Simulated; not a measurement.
## What other settings do to the phonons of MoS2 monolayer (2H)

Wanted: the effect of changed and faulty phonon settings on MoS2 monolayer (2H).

Main program and level: unnamed code; DFT PBEsol, scalar-relativistic, plane waves, PAW.

## (1) The starting structure

The cell holds 3 atoms: 1 Mo and 2 S. Cell: a = 3.140 Å, b = 3.140 Å, c = 30.000 Å, α = 90.0°, β = 90.0°, γ = 120.0°. Vacuum lies along c.

## (2) Linear response at the zone centre

The cell comes from relaxations at this level that are not shown. The zone centre comes first: it holds the modes that light can see, as far as symmetry allows. The response to a homogeneous field gives the Born charges and the dielectric tensor, and its change with displacement the Raman tensors.

input.yaml reads:

```yaml
crystal:
  lattice:
    - [3.1404963714, 0.0, 0.0]
    - [-1.5702481857, 2.7197496381, 0.0]
    - [0.0, 0.0, 30.0]
  atoms:
    - { symbol: Mo, position: [0.3333333333, 0.6666666667, 0.3333333333] }
    - { symbol: S, position: [0.6666666667, 0.3333333333, 0.3852798264] }
    - { symbol: S, position: [0.6666666667, 0.3333333333, 0.2813868402] }
  periodic: [true, true, false]
kpoints:
  mp_grid: { grid: [12, 12, 1] }
hamiltonian:
  xc: pbesol
scf:
  occupations: { method: fixed }
output:
  eigenvalues: true
phonons:
  method: dfpt
  dielectric: true
  raman: true
```

Command:

```sh
dft run input.yaml --threads 8 --pin off --max-ram 14336MiB --backend cpu --events-out ev --progress --plain --runs-dir out
```

Numbers of over 12 decimals in the logs are rounded to 6 here.

The log of the run:

```text
Warning: phonons.dielectric: true without phonons.rigid_motions: the static dielectric tensor ε⁰ will be withheld (ε∞, Z* and the rows of modes are given); for a crystal or a slab, whose only rigid motions are the translations, set phonons.rigid_motions: translations
Engine: dft, aarch64-unknown-linux-gnu
Pseudopotentials: kind: paw
Pseudopotential: Mo, paw, valence charge 14, recommended cutoff 420 eV (normal), Mo.paw
Pseudopotential: S, paw, valence charge 6, recommended cutoff 420 eV (normal), S.paw
Functional definition: PBEsol
  exchange = pbesol_x
  correlation = pbesol_c
Crystal: 3 atoms, lattice volume = 256.241 Å³
Basis set: ecut = 420 eV, 4961 PW (Γ), exchange–correlation on 48×48×432 points (8 copies of the dense FFT grid, shifted against one another)
Bands: 17, of which v1, the nominal top of the filled ones, is band 13 counted from 1 (12 counted from 0)
Symmetry: 12 space group operations
k-points: 43 of 144 (irreducible under 2 space group operations, time reversal used)
Non-local potential: Mo, projectors of the file, l = 0: 3, l = 1: 2, l = 2: 2, l = 3: 1
Non-local potential: S, projectors of the file, l = 0: 2, l = 1: 2, l = 2: 2
PAW form: soft (Blöchl's): semilocal exchange-correlation on the pseudo side does not see the compensation charge
PAW frozen core: Mo, regenerated for the run's functional, and the local potential with it (the file was generated under x = pbe(κ = 0.804, μ = 0.219515), c = pbe(β = 0.066725))
PAW frozen core: S, regenerated for the run's functional, and the local potential with it (the file was generated under x = pbe(κ = 0.804, μ = 0.219515), c = pbe(β = 0.066725))
PAW one-centre angular grid: Mo, 590 points (default); XC on 64 Gauss nodes
PAW one-centre angular grid: S, 110 points (default); XC on 64 Gauss nodes
Initial density: superposition of atomic densities (neutral atoms: chi_scale 0, normalization atom), corrected by the library's trained network
Initial wavefunctions: pseudopotential atomic-orbital guess
Functional: x = pbesol(κ = 0.804, μ = 0.123457), c = pbesol(β = 0.046)
SCF iter   1: F=—  HF=-6670.138514 eV  |F-HF|=—  |Δ(HF+E_count)|=         —  Δρ=3.34e-3  dr2=3.74e-2  ethr=1.77e-3  ⟨swp⟩=8.0  Hψ=5112  notcnv=0  defer=79
preconditioner: auto → none  [insulator: Δε(μ)=1.804 eV  Ē_g=8.187 eV  n_scr=16 (ndim 8)  ℏωp=9.8 eV  f_vac=0.766  ε∞_Penn≈2.4]
SCF iter   2: F=—  HF=-6670.160345 eV  |F-HF|=—  |Δ(HF+E_count)|=   2.18e-2  Δρ=4.39e-3  dr2=1.49e-1  ethr=1.44e-4  ⟨swp⟩=4.7  Hψ=2185  notcnv=0  defer=86
SCF iter   3: F=—  HF=-6670.140945 eV  |F-HF|=—  |Δ(HF+E_count)|=   1.94e-2  Δρ=1.34e-3  dr2=5.64e-3  ethr=1.44e-4  ⟨swp⟩=3.8  Hψ=1380  notcnv=0  defer=86
SCF iter   4: F=—  HF=-6670.142018 eV  |F-HF|=—  |Δ(HF+E_count)|=   1.07e-3  Δρ=3.37e-4  dr2=8.85e-5  ethr=2.17e-5  ⟨swp⟩=3.5  Hψ=1566  notcnv=0  defer=86
SCF iter   5: F=—  HF=-6670.142173 eV  |F-HF|=—  |Δ(HF+E_count)|=   1.55e-4  Δρ=6.17e-5  dr2=1.07e-5  ethr=3.40e-7  ⟨swp⟩=3.7  Hψ=1913  notcnv=0  defer=86
SCF iter   6: F=—  HF=-6670.142178 eV  |F-HF|=—  |Δ(HF+E_count)|=   4.74e-6  Δρ=1.14e-5  dr2=1.91e-7  ethr=4.11e-8  ⟨swp⟩=2.8  Hψ=1295  notcnv=0  defer=86
SCF iter   7: F=—  HF=-6670.142174 eV  |F-HF|=—  |Δ(HF+E_count)|=   4.00e-6  Δρ=2.71e-6  dr2=6.55e-9  ethr=7.36e-10  ⟨swp⟩=3.7  Hψ=1905  notcnv=0  defer=86
SCF iter   8: F=—  HF=-6670.142174 eV  |F-HF|=—  |Δ(HF+E_count)|=   3.93e-8  Δρ=5.29e-7  dr2=6.64e-10  ethr=2.52e-11  ⟨swp⟩=3.6  Hψ=1758  notcnv=0  defer=85
SCF iter   9: F=-6670.142174 eV  HF=-6670.142174 eV  |F-HF|=4.95e-10  |Δ(HF+E_count)|=   5.02e-9  Δρ=1.12e-7  dr2=3.62e-11  ethr=1.00e-12  ⟨swp⟩=19.8  Hψ=8600  notcnv=0
SCF 1 converged in 9 iterations: F = -6670.142174 eV  dr2 = 3.62e-11
  greatest PAW one-centre occupation: 0.999 electrons in one spin orbital (limit 2), on the Mo atom at site 0 (counted from 0), in its partial waves of l = 0
DFPT response loops at Γ: preconditioner auto → none (the input reference at scf.mixing.eps_inf says where Resta's filter doesn't serve); β = 0.50; Broyden in place of MSR1
── the response to a field inside a basis, on 18×18×2 k-points: an SCF that follows is theirs, and a resumed run solves both again ──
Bands: 14, of which v1, the nominal top of the filled ones, is band 13 counted from 1 (12 counted from 0)
k-points: 90
Initial density: handed on by an earlier stage of this run
Initial wavefunctions: pseudopotential atomic-orbital guess (no wavefunctions were taken with the density)
Eigensolver: Dense (90 Hₖ)
SCF iter   1: F=—  HF=-6670.135442 eV  |F-HF|=—  |Δ(HF+E_count)|=         —  Δρ=8.64e-5  dr2=3.65e-6  ethr=1.00e-1
preconditioner: auto → none  [insulator: Δε(μ)=1.838 eV  Ē_g=7.318 eV  n_scr=16 (ndim 8)  ℏωp=9.8 eV  f_vac=0.767  ε∞_Penn≈2.8]
SCF iter   2: F=—  HF=-6670.135444 eV  |F-HF|=—  |Δ(HF+E_count)|=   1.60e-6  Δρ=4.24e-5  dr2=1.00e-6  ethr=1.40e-8
SCF iter   3: F=—  HF=-6670.135446 eV  |F-HF|=—  |Δ(HF+E_count)|=   1.80e-6  Δρ=3.25e-5  dr2=8.80e-6  ethr=3.86e-9  recentre
SCF iter   4: F=—  HF=-6670.135444 eV  |F-HF|=—  |Δ(HF+E_count)|=   1.22e-6  Δρ=2.42e-6  dr2=6.57e-9  ethr=3.86e-9
SCF iter   5: F=—  HF=-6670.135444 eV  |F-HF|=—  |Δ(HF+E_count)|=  9.98e-10  Δρ=3.51e-7  dr2=3.00e-10  ethr=2.53e-11
SCF iter   6: F=-6670.135444 eV  HF=-6670.135444 eV  |F-HF|=2.64e-11  |Δ(HF+E_count)|=  8.28e-11  Δρ=7.55e-8  dr2=1.39e-11  ethr=1.16e-12
SCF 1 converged in 6 iterations: F = -6670.135444 eV  dr2 = 1.39e-11
DFPT response loops at Γ: mixed as the last ones told, above
DFPT response loops at Γ: mixed as the last ones told, above
SCF converged after 9 iterations
Free energy (F): -6670.142174 eV
Harris-Foulkes:  -6670.142174 eV  (|F-HF|=4.95e-10)
Internal energy: -6670.142174 eV  (E = F + TS)
E sigma→0 (E₀):  -6670.142174 eV
Fermi energy:    -5.968588 eV
--- Per-component energies (eV) ---
  E_band       = -576.735697
  E_kinetic    = 656.640059
  E_local      = -45293.655818  (includes V_loc(G=0)·N_el)
  E_nonlocal   = 201.396907
  E_hartree    = 22209.078520
  E_xc         = -375.678529
  E_vxc        = -404.535748  (∫ρ·V_xc dr)
  E_paw        = -4311.919333  (= ΣΔE_a)
  E_vpaw       = -154.738827  (= ΣTr[D̂ρ^β])
  E_aug_tail   = 0.000032  (compensation charges beyond the density's cutoff)
  E_ewald      = 20243.662789
  E_core_change = 0.333198  (= ΣΔE_core)
  E_smearing   = -0.000000  (= −TS)
  E_closure    = -0.000000  (closes the sum)
  Σ components = -6670.142174   (vs F -6670.142174, Δ=0.00e0)
--- Band table (eV; the first three rows and the last of 43) ---
  k-point 0: bands = [... 9 lower, -7.8161, -7.4269, -7.4269, -6.0406, -3.0715, -3.0715, -2.7949, -2.7949]
  k-point 1: bands = [... 9 lower, -8.2929, -7.5998, -7.1150, -6.0835, -3.2189, -3.1069, -2.9204, -2.8818]
  k-point 2: bands = [... 9 lower, -8.1509, -8.0052, -7.0303, -6.3011, -3.6042, -3.2856, -3.2093, -2.4506]
  k-point 42: bands = [... 9 lower, -9.2861, -8.9547, -7.5992, -6.4850, -3.6960, -2.9767, -2.8226, -1.1739]
--- Phonons (Γ-DFPT): 4 representative perturbations + reference, on 43 of 144 k-points (Σ response iterations 21) ---
  k mesh reduced under 2 symmetry operations, with k and −k counted as one. Each operation leaves every solved perturbation unchanged. A smaller set is not considered because the run solves the response to a homogeneous field
  ASR residual: 4.054e-5 → 0.000e0 eV/Å²; symmetrization residual: 1.151e-5 eV/Å²
  ASR residual per site (eV/Å²): 4.05e-5 1.87e-5 1.87e-5
  Γ frequencies (cm⁻¹): 0.00 0.00 0.00 285.69 285.69 386.45 386.45 406.71 472.22
  ε∞ (high-frequency dielectric tensor):
        3.833302     0.000000     0.000000
        0.000000     3.833302     0.000000
        0.000000     0.000000     1.170101
  α∞ (the layer's polarisability for a field applied outside it; Å, Gaussian; ε∞ is over the cell's 30.000 Å):
        6.764010     0.000000     0.000000
        0.000000     6.764010     0.000000
        0.000000     0.000000     0.406086
  ε⁰ (static dielectric tensor): not given — the deck does not say what the cell's rigid motions are, and on a molecule in a box or a wire the rigid rotations would enter the sum over the modes at Γ. For a crystal or a slab, whose only rigid motions are the translations, set phonons.rigid_motions: translations.
  Born effective charges Z* (e; rows j = field, columns β = displacement):
    site 0:
        -1.13160   -0.00000    0.00000
         0.00000   -1.13160    0.00000
         0.00000    0.00000   -0.08071
    site 1:
         0.56580    0.00000   -0.00000
        -0.00000    0.56580   -0.00000
         0.00000   -0.00000    0.04036
    site 2:
         0.56580    0.00000    0.00000
        -0.00000    0.56580    0.00000
        -0.00000    0.00000    0.04036
  Z* charge neutrality: 9.929e-4 e pre-enforcement
  solved inside a basis spanned on kpoints, on 18×18×2 k-points transformed towards the longest dipole: ε∞ is read to err by 1.2e-2, Z* by 1.5e-2 e (field_mesh: kpoints solves on kpoints); Z* is corrected for what the basis lacks
  Raman tensors (in the event stream and the table raman_tensors.tsv): an entry may err by 2.8e-2 Å², one of the second-order susceptibility by 7.7e-3 pm/V (basis, points and sum rule); their sum over the sites missed zero by 2.165e-4 Å² ahead of its enforcement
  optical modes at Γ without the LO–TO term, one row a degenerate level:
      ω (cm⁻¹)  modes    IR ((D/Å)²/amu)  static Raman (Å⁴/amu)  depolarisation
        285.69      2             0.0000                 0.0004           0.750
        386.45      2             1.5373               318.9006           0.750
        406.71      1             0.0000                88.5900           0.099
        472.22      1             0.0039                 0.0000               —
```

The job ended after 3.1 min (8 threads of Arm Neoverse V1, shared host; peak memory 3 GiB; 22 min of CPU time).

Reading the cycles: dr2 is the Hartree energy of the density residual (eV), the measure of convergence; HF is the Harris–Foulkes estimate of the energy, which meets the free energy F at convergence.

This step gave:

```yaml
gap_on_the_k_mesh: 1.806 eV
sum_rule_residual_before_enforcement: 4.05e-5 eV/Å²
miss_of_the_charge_sum_rule: 9.93e-4 e
estimated_error_of_the_dielectric_tensor: 0.01191
estimated_error_of_the_born_charges: 0.01500 e
point_group: -6m2
area_per_atom: 2.847 Å²
highest_optical_mode_at_the_zone_centre_no_lo_to_term: 472.2 cm⁻¹
lowest_optical_zone_centre_mode: 285.7 cm⁻¹
largest_born_charge_third_of_the_trace: -0.7813 e
```

Without the LO-TO term. Patterns of degenerate modes are one choice out of their space. The modes at Γ (shares of kinetic energy by element, %):

```csv
mode,frequency (cm⁻¹),symmetry,Mo %,S %
1,0.0,acoustic,60,40
2,0.0,acoustic,60,40
3,0.0,acoustic,60,40
4,285.7,E'',0,100
5,285.7,E'',0,100
6,386.4,E',40,60
7,386.4,E',40,60
8,406.7,A1',0,100
9,472.2,A2'',40,60
```

Displacements in mode 4 (285.7 cm⁻¹), the largest set to 1:
```
Mo1  0.00  0.00  0.00
S2   0.33  1.00  0.00
S3  -0.33 -1.00  0.00
```

Displacements in mode 6 (386.4 cm⁻¹), the largest set to 1:
```
Mo1  0.00  0.67  0.00
S2   0.00 -1.00  0.00
S3   0.00 -1.00  0.00
```

Before it was imposed, the acoustic sum rule was missed by 4.1e-5 eV/Å² and the charge sum rule by 9.9e-4 e. Small misses are needed for a sound result but don't prove that mesh and cutoff are converged. The lowest optical mode is real, 286 cm⁻¹.

## (3) Response at finite wavevector

Stability and thermal properties need the whole zone. Linear response on a 6×6×1 q mesh gives force constants as far as a supercell of that size would, and the tensors from the zone-centre run are typed in so that the long-range dipole term is interpolated apart.

input.yaml, the sections that differ from step 2:

```yaml
phonons:
  method: dfpt
  qmesh: [6, 6, 1]
  temperatures: { t_max: 1000, t_step: 50 }
  qpath:
    path:
      - [0.0, 0.0, 0.0]
      - [0.5, 0.0, 0.0]
      - [0.33333333, 0.33333333, 0.0]
      - [0.0, 0.0, 0.0]
    npoints: 10
  isolated: true
  non_analytic_term:
    high_frequency_dielectric_tensor: [[3.8333, 0.0, 0.0], [0.0, 3.8333, 0.0], [0.0, 0.0, 1.1701]]
    born_effective_charges:
      - { species: Mo, tensor: [[-1.1316, 0.0, 0.0], [0.0, -1.1316, 0.0], [0.0, 0.0, -0.0807]] }
      - { species: S, tensor: [[0.5658, 0.0, 0.0], [0.0, 0.5658, 0.0], [0.0, 0.0, 0.0404]] }
      - { species: S, tensor: [[0.5658, 0.0, 0.0], [0.0, 0.5658, 0.0], [0.0, 0.0, 0.0404]] }
    source: "zone-centre run at this cell"
# crystal, kpoints, hamiltonian, scf, output: as in step 2
```

The log of the run:

```text
Warning: phonons: the dynamical matrix that this run interpolates holds no multipole term above the dipole-dipole one, and a site of this crystal is no centre of inversion, so its interpolated transverse optical and acoustic branches and sound speeds can stay off near Gamma, and the density of states and the thermodynamics with them. What a run solves at a wave vector of phonons.qpoints, Gamma apart, where the deck admits one, is free of this, and under fd what a larger phonons.supercell samples
[...]
Crystal: 3 atoms, lattice volume = 256.241 Å³
Basis set: ecut = 420 eV, 4961 PW (Γ), exchange–correlation on 48×48×432 points (8 copies of the dense FFT grid, shifted against one another)
Bands: 17, of which v1, the nominal top of the filled ones, is band 13 counted from 1 (12 counted from 0)
Symmetry: 12 space group operations
k-points: 19 of 144 (time reversal used)
[...]
SCF iter   1: F=—  HF=-6670.138508 eV  |F-HF|=—  |Δ(HF+E_count)|=         —  Δρ=3.34e-3  dr2=3.73e-2  ethr=1.77e-3  ⟨swp⟩=7.9  Hψ=2264  notcnv=0  defer=35
[...]
SCF iter  10: F=-6670.142174 eV  HF=-6670.142174 eV  |F-HF|=4.27e-11  |Δ(HF+E_count)|=  3.03e-10  Δρ=1.28e-8  dr2=2.07e-13  ethr=1.00e-12  ⟨swp⟩=17.8  Hψ=3418  notcnv=0
SCF 1 converged in 10 iterations: F = -6670.142174 eV  dr2 = 2.07e-13
[...]
NSCF: frozen V_eff on 19 k-points
[...]
DFPT response loops at q = (0, 0, 0) (fractional): preconditioner auto → none (the input reference at scf.mixing.eps_inf says where Resta's filter doesn't serve); β = 0.50; Broyden in place of MSR1
[...]
SCF converged after 10 iterations
Free energy (F): -6670.142174 eV
[...]
Internal energy: -6670.142174 eV  (E = F + TS)
E sigma→0 (E₀):  -6670.142174 eV
Fermi energy:    -5.968595 eV
[...]
--- Band table (eV; the first three rows and the last of 19) ---
  k-point 0: bands = [... 9 lower, -7.8161, -7.4269, -7.4269, -6.0406, -3.0715, -3.0715, -2.7949, -2.7949]
  k-point 1: bands = [... 9 lower, -8.2929, -7.5998, -7.1150, -6.0835, -3.2189, -3.1069, -2.9204, -2.8818]
  k-point 2: bands = [... 9 lower, -8.1509, -8.0052, -7.0303, -6.3011, -3.6042, -3.2856, -3.2093, -2.4507]
  k-point 18: bands = [... 9 lower, -9.5309, -8.9141, -8.1440, -5.9686, -4.1621, -2.9128, -2.2535, -0.8391]
--- Phonons (Γ-DFPT): 4 representative perturbations + reference (Σ response iterations 19) ---
  ASR residual: 4.241e-5 → 0.000e0 eV/Å²; symmetrization residual: 2.779e-6 eV/Å²
  ASR residual per site (eV/Å²): 4.24e-5 1.77e-5 1.77e-5
  Γ frequencies (cm⁻¹): 0.00 0.00 0.00 285.69 285.69 386.45 386.45 406.71 472.22
--- Phonons (arbitrary-q DFPT): 7 irreducible q on the 6×6×1 mesh ---
  q = [0.0000, 0.0000, 0.0000] (star 1, of the zone-centre solve; hermiticity 1.76e-7, symmetrization 9.38e-14): -0.00 -0.00 0.00 285.69 285.69 386.45 386.45 406.71 472.22
  q = [0.0000, 0.1667, 0.0000] (star 6, 6 solved perturbations on 78 of 144 k-point pairs; hermiticity 3.72e-7, symmetrization 4.74e-10): 45.76 81.29 129.74 292.30 307.97 372.14 383.10 410.47 450.06
[...]
q = [0.1667, 0.1667, 0.0000] (star 6, 4 solved perturbations in 444 linear systems a pass and spin channel, the states on 144 of 144 k-point pairs; hermiticity 3.50e-7, symmetrization 1.23e-10): 105.24 141.98 188.02 303.79 328.82 353.37 380.23 409.70 416.34
[...]
sum rule: each row above includes the acoustic sum rule's correction from the zone centre's row sums; it moved no ω² by more than (0.39 cm⁻¹)²
  mesh force constants: q→R imaginary residual 7.64e-19; ASR residual 4.241e-5 → 0.000e0 eV/Å²; symmetrization residual 1.066e-14 eV/Å²
  interpolated dispersion: 31 rows × 9 modes
  density of states and harmonic sums: on the 24×24×1 q-mesh, interpolated from the force constants of a 6×6×1 supercell (with the dipole–dipole term of supplied tensors)
  largest difference from the sums on the solved wave vectors: F 2.60e-2 eV, S 3.27e-5 and C_V 6.73e-6 eV/K
  zero-point energy: 0.164058 eV/cell   skipped modes (ω ≤ 0): 3   left out of the sums: 5.79e-4 of the cell's modes: C_V's classical limit lies that fraction below 3 k_B per atom; for a crystal, a wire or a layer, F and S can be off by more, and a phonons.interpolated_qmesh denser along its periods is the remedy for the sampling
```

It took 4 min on 8 threads; peak memory 1.8 GiB.

This step gave:

| Quantity | Value |
| --- | --- |
| sum-rule residual before enforcement | 4.24e-5 eV/Å² |
| lowest frequency on the path | 0 cm⁻¹ |
| highest frequency on the path or at a solved wavevector | 472.2 cm⁻¹ |
| mean frequency | 294.3 cm⁻¹ |
| lowest mode on the q mesh (acoustic modes at Γ apart) | 45.76 cm⁻¹ |
| zero-point energy per atom | 54.69 meV |
| heat capacity at 300 K | 20.86 J/(mol atoms K) |
| vibrational entropy at 300 K | 21.26 J/(mol atoms K) |
| edges of the widest gap between branches, on path and mesh | 235.9, 285.7 cm⁻¹ |

Frequencies (cm⁻¹) solved at each irreducible wavevector; negative means imaginary. Frequencies by wavevector, by row:

```csv
q in reciprocal lattice units,star,mode 1,mode 2,mode 3,mode 4,mode 5,mode 6,mode 7,mode 8,mode 9
0 0 0,1,0,0,0,285.7,285.7,386.4,386.4,406.7,472.2
0 0.1667 0,6,45.8,81.3,129.7,292.3,308,372.1,383.1,410.5,450.1
0 0.3333 0,6,128.8,137.9,213.8,302.6,335,353.4,373.5,405.2,411.5
0 -0.5 0,3,156.5,171.9,235.9,307,334.4,353.6,368,388.5,409.7
0.1667 0.1667 0,6,105.2,142,188,303.8,328.8,353.4,380.2,409.7,416.3
0.1667 0.3333 0,12,164,179,220.9,317.8,333.9,346.6,376.6,385.9,403.9
0.3333 0.3333 0,2,179.8,186.1,235.1,323.7,336.2,336.4,376.7,383.5,395.6
```

Symmetry leaves 7 wavevectors to solve. The lowest mode among them, the acoustic zeros apart, lies at q = (0, 0.167, 0) and is real, 45.8 cm⁻¹.

## (4) Test: finite displacements in a 5×5×3 supercell

The change under test: finite displacements in a 5×5×3 supercell. Against the base run the input also has no typed dielectric and Born tensors and a cap on SCF iterations.

input.yaml, the sections that differ from step 3:

```yaml
scf:
  occupations: { method: fixed }
  max_iter: 80
phonons:
  method: fd
  supercell: [5, 5, 3]
  temperatures: { t_max: 1000, t_step: 50 }
  qpath:
    path:
      - [0.0, 0.0, 0.0]
      - [0.5, 0.0, 0.0]
      - [0.33333333, 0.33333333, 0.0]
      - [0.0, 0.0, 0.0]
    npoints: 10
# crystal, kpoints, hamiltonian, output: as in step 3
```

The log of the run:

```text
Error: 2 input errors — fix all and re-run
  1. invalid value for `phonons.supercell`: axis 0: the count 5 must divide kpoints.mp_grid.grid dimension 12 — the displaced supercells solve the k-mesh folded onto them, whose points must be the deck's own; the next dimension that the batch's repeats divide is 15
  2. invalid value for `phonons.supercell`: axis 1: the count 5 must divide kpoints.mp_grid.grid dimension 12 — the displaced supercells solve the k-mesh folded onto them, whose points must be the deck's own; the next dimension that the batch's repeats divide is 15
```

Elapsed: 0.01 s, on 8 threads; peak memory 0.08 GiB.

The input was rejected at the start.

The program's message: “Error: 2 input errors — fix all and re-run
  1. invalid value for `phonons.supercell`: axis 0: the count 5 must divide kpoints.mp_grid.grid dimension 12 — the displaced supercells solve the k-mesh fol …”

The fault put into the input: a supercell that doesn't divide the k mesh.

(Continued in part 2 of 2.)

[Logs are printed without paths, hosts, clocks, repeated set-up lines and the standing remarks that a program may print on its own settings, such as how far it seeks lower states.]

[Hosts, paths, dates, database ids (printed as entryN), source tags and the programs' standing remarks are cut or masked in the printed files.]
